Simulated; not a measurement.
# What other settings do to the phonons of InH (model cell, started as layered BN type), part 2 of 2

Which inputs matter for the phonons of InH (model cell, started as layered BN type), and which break the run?

DFT PBE, scalar-relativistic, plane waves, PAW.

So far. Step 2 (Modes at Γ): Before it was imposed, the acoustic sum rule was missed by 6.7e-6 eV/Å². Small misses are needed for a sound result but don't prove that mesh and cutoff are converged. The lowest optical mode is imaginary, 851.1i cm⁻¹, so the energy falls along it. Step 3 (Phonons on a q mesh): Symmetry leaves 2 wavevectors to solve. The lowest mode among them, the acoustic zeros apart, lies at q = (0, -0.5, 0) and is imaginary, 922.1i cm⁻¹, so the energy falls along it.

The structure was built from a prototype and need not be the compound's stable phase.

**6. Test: Fermi-Dirac smearing 0.025 eV**

The change under test: Fermi-Dirac smearing 0.025 eV. Smearing changes how the states near the Fermi level or the gap screen a displacement.

File input.yaml:

```yaml
crystal:
  lattice:
    - [3.7721968407, 2.531e-06, 0.0]
    - [-1.8861006122, 3.2668170266, 0.0]
    - [0.0, 0.0, 5.8913884265]
  atoms:
    - { symbol: In, position: [0.3333333333, 0.6666666667, 0.25] }
    - { symbol: In, position: [0.6666666667, 0.3333333333, 0.75] }
    - { symbol: H, position: [0.6666666667, 0.3333333333, 0.25] }
    - { symbol: H, position: [0.3333333333, 0.6666666667, 0.75] }
kpoints:
  mp_grid: { grid: [12, 12, 6] }
hamiltonian:
  xc: pbe
scf:
  occupations: { method: fermi_dirac, width: 0.025 }
output:
  eigenvalues: true
phonons:
  method: dfpt
  qmesh: [2, 2, 1]
  temperatures: { t_max: 1000, t_step: 50 }
  qpath:
    path:
      - [[0.0, 0.0, 0.0], [0.5, 0.0, 0.0], [0.33333333, 0.33333333, 0.0], [0.0, 0.0, 0.0], [0.0, 0.0, 0.5], [0.5, 0.0, 0.5], [0.33333333, 0.33333333, 0.5], [0.0, 0.0, 0.5]]
      - [[0.5, 0.0, 0.5], [0.5, 0.0, 0.0]]
      - [[0.33333333, 0.33333333, 0.5], [0.33333333, 0.33333333, 0.0]]
    npoints: 10
```

The run is started by

```console
$ dft run input.yaml --threads 4 --pin off --max-ram 7168MiB --backend cpu --events-out ev --progress --plain --runs-dir out
```

Numbers of over 12 decimals in the logs are rounded to 6 here.

What it wrote:

```text
Engine: dft, aarch64-unknown-linux-gnu
Pseudopotentials: kind: paw
Pseudopotential: In, paw, valence charge 13, recommended cutoff 420 eV (normal), In.paw
Pseudopotential: H, paw, valence charge 1, recommended cutoff 420 eV (normal), H.paw
Functional definition: PBE
  parameter kappa = 0.804
  parameter beta = 0.066725
  exchange = pbe_x(kappa = kappa, mu = beta*pi^2/3)
  correlation = pbe_c(beta = beta)
Crystal: 4 atoms, lattice volume = 72.600 Å³
Basis set: ecut = 420 eV, 1423 PW (Γ), exchange–correlation on 54×54×80 points (8 copies of the dense FFT grid, shifted against one another)
Bands: 18, of which v1, the nominal top of the filled ones, is band 14 counted from 1 (13 counted from 0)
Symmetry: 24 space group operations
k-points: 76 of 864
Non-local potential: In, projectors of the file, l = 0: 2, l = 1: 2, l = 2: 2, l = 3: 2
Non-local potential: H, projectors of the file, l = 0: 2, l = 1: 1
PAW form: soft (Blöchl's): semilocal exchange-correlation on the pseudo side does not see the compensation charge
PAW one-centre angular grid: In, 590 points (default); XC on 64 Gauss nodes
PAW one-centre angular grid: H, 110 points (default); XC on 64 Gauss nodes
Initial density: superposition of atomic densities (neutral atoms: chi_scale 0, normalization atom), corrected by the library's trained network
Initial wavefunctions: pseudopotential atomic-orbital guess
Functional: x = pbe(κ = 0.804, μ = 0.219515), c = pbe(β = 0.066725)
SCF iter   1: F=—  HF=-11225.488138 eV  |F-HF|=—  |Δ(HF+E_count)|=         —  Δρ=2.89e-3  dr2=7.45e-3  ethr=1.77e-3  ⟨swp⟩=6.4  Hψ=6945  notcnv=0
preconditioner: auto → Kerker (q_TF=auto, 2.328 Å⁻¹)  [metal: Δε(μ)=0.034 eV  Ē_g=14.272 eV  σ=0.025 eV  W_gap=0.32  n_scr=22 (ndim 8)  ℏωp=23.1 eV  f_vac=0.000  D(μ)=1.27/eV (n_scr^D=2)]
SCF iter   2: F=—  HF=-11225.485664 eV  |F-HF|=—  |Δ(HF+E_count)|=   2.47e-3  Δρ=1.54e-3  dr2=2.74e-3  ethr=2.66e-5  ⟨swp⟩=2.2  Hψ=2406  notcnv=0  defer=4
SCF iter   3: F=—  HF=-11225.485462 eV  |F-HF|=—  |Δ(HF+E_count)|=   2.02e-4  Δρ=7.25e-4  dr2=3.19e-4  ethr=9.78e-6  ⟨swp⟩=3.0  Hψ=2592  notcnv=0  defer=5
SCF iter   4: F=—  HF=-11225.485427 eV  |F-HF|=—  |Δ(HF+E_count)|=   3.55e-5  Δρ=3.21e-4  dr2=8.42e-5  ethr=1.14e-6  ⟨swp⟩=2.0  Hψ=2406  notcnv=0  defer=5
SCF iter   5: F=—  HF=-11225.485466 eV  |F-HF|=—  |Δ(HF+E_count)|=   3.95e-5  Δρ=1.74e-4  dr2=1.38e-5  ethr=3.01e-7  ⟨swp⟩=2.0  Hψ=2406  notcnv=0  defer=5
SCF iter   6: F=—  HF=-11225.485461 eV  |F-HF|=—  |Δ(HF+E_count)|=   5.00e-6  Δρ=1.62e-5  dr2=2.89e-7  ethr=4.94e-8  ⟨swp⟩=2.0  Hψ=2381  notcnv=0  defer=5
SCF iter   7: F=—  HF=-11225.485461 eV  |F-HF|=—  |Δ(HF+E_count)|=   4.76e-7  Δρ=1.49e-5  dr2=1.07e-7  ethr=1.03e-9  ⟨swp⟩=2.0  Hψ=2410  notcnv=0  defer=5
SCF iter   8: F=—  HF=-11225.485461 eV  |F-HF|=—  |Δ(HF+E_count)|=   4.10e-8  Δρ=4.68e-6  dr2=1.09e-8  ethr=3.81e-10  ⟨swp⟩=2.0  Hψ=2099  notcnv=0  defer=5
SCF iter   9: F=—  HF=-11225.485461 eV  |F-HF|=—  |Δ(HF+E_count)|=   4.78e-9  Δρ=5.82e-7  dr2=1.83e-10  ethr=3.90e-11  ⟨swp⟩=2.0  Hψ=2277  notcnv=0  defer=5
SCF iter  10: F=-11225.485461 eV  HF=-11225.485461 eV  |F-HF|=7.28e-12  |Δ(HF+E_count)|=  3.46e-11  Δρ=4.66e-8  dr2=1.47e-12  ethr=1.00e-12  ⟨swp⟩=4.9  Hψ=6867  notcnv=0
SCF 1 converged in 10 iterations: F = -11225.485461 eV  dr2 = 1.47e-12
[...]
phonons: the bands overlap, so this run is a metal and interpolates without the dipole-dipole term. If the crystal is really an insulator or semiconductor, its LO-TO splitting is missing
NSCF: frozen V_eff on 76 k-points
NSCF: frozen V_eff on 296 k-points
DFPT response loops at q = (0, 0, 0) (fractional): preconditioner auto → Kerker (q_TF=auto, 2.328 Å⁻¹) (partly filled bands, converged f_vac=0.000); β = 1.00, the filter's whole step (`scf.mixing.beta` (0.50) is not read by the response loops under this deck's `scf.mixing.preconditioner`; to damp them name `kerker` or `kerker_dos`, under which they read `scf.mixing.beta`, and type it under 1.00, their step now; both keys bind the ground state too); Broyden in place of MSR1
NSCF: frozen V_eff on 592 k-points
DFPT response loops at q = (0, -0.5, 0) (fractional): mixed as the last ones told, above
```

Elapsed: 60 s, on 4 threads of Arm Neoverse V2, shared host; peak memory 1.2 GiB.

The run was cut off at the time limit after its SCF cycle had converged; no result of it is taken.

The program's message: “Warning: RAYON”

**7. What came out**

| Quantity | Value |
| --- | --- |
| highest optical mode at the zone centre (no LO-TO term), base | 488 cm⁻¹ |
| lowest optical zone-centre mode, base | -851 cm⁻¹ |

**Reading.** With Raman by displacements the run was refused at the start: Raman tensors asked of finite displacements. With first element's mass doubled the run was stopped at its time limit after 60 s, which says nothing on the setting. With Fermi-Dirac smearing 0.025 eV the run was stopped at its time limit after 60 s, which says nothing on the setting. The base run itself has imaginary modes: it ran to its end, but the structure is not a minimum. The q mesh is too sparse to interpolate, so only the solved wavevectors are given. With no gap, or one that is small against the smearing, the frequencies hang on the k mesh and the smearing, most of all near Kohn anomalies. The starting cell was built on a prototype and not taken from a measurement, so the phase need not exist. These are harmonic frequencies at zero temperature: anharmonic shifts, linewidths and thermal expansion are left out.

[Logs are printed without paths, hosts, clocks, repeated set-up lines and the standing remarks that a program may print on its own settings, such as how far it seeks lower states.]

[Hosts, paths, dates, database ids (printed as entryN), source tags and the programs' standing remarks are cut or masked in the printed files.]
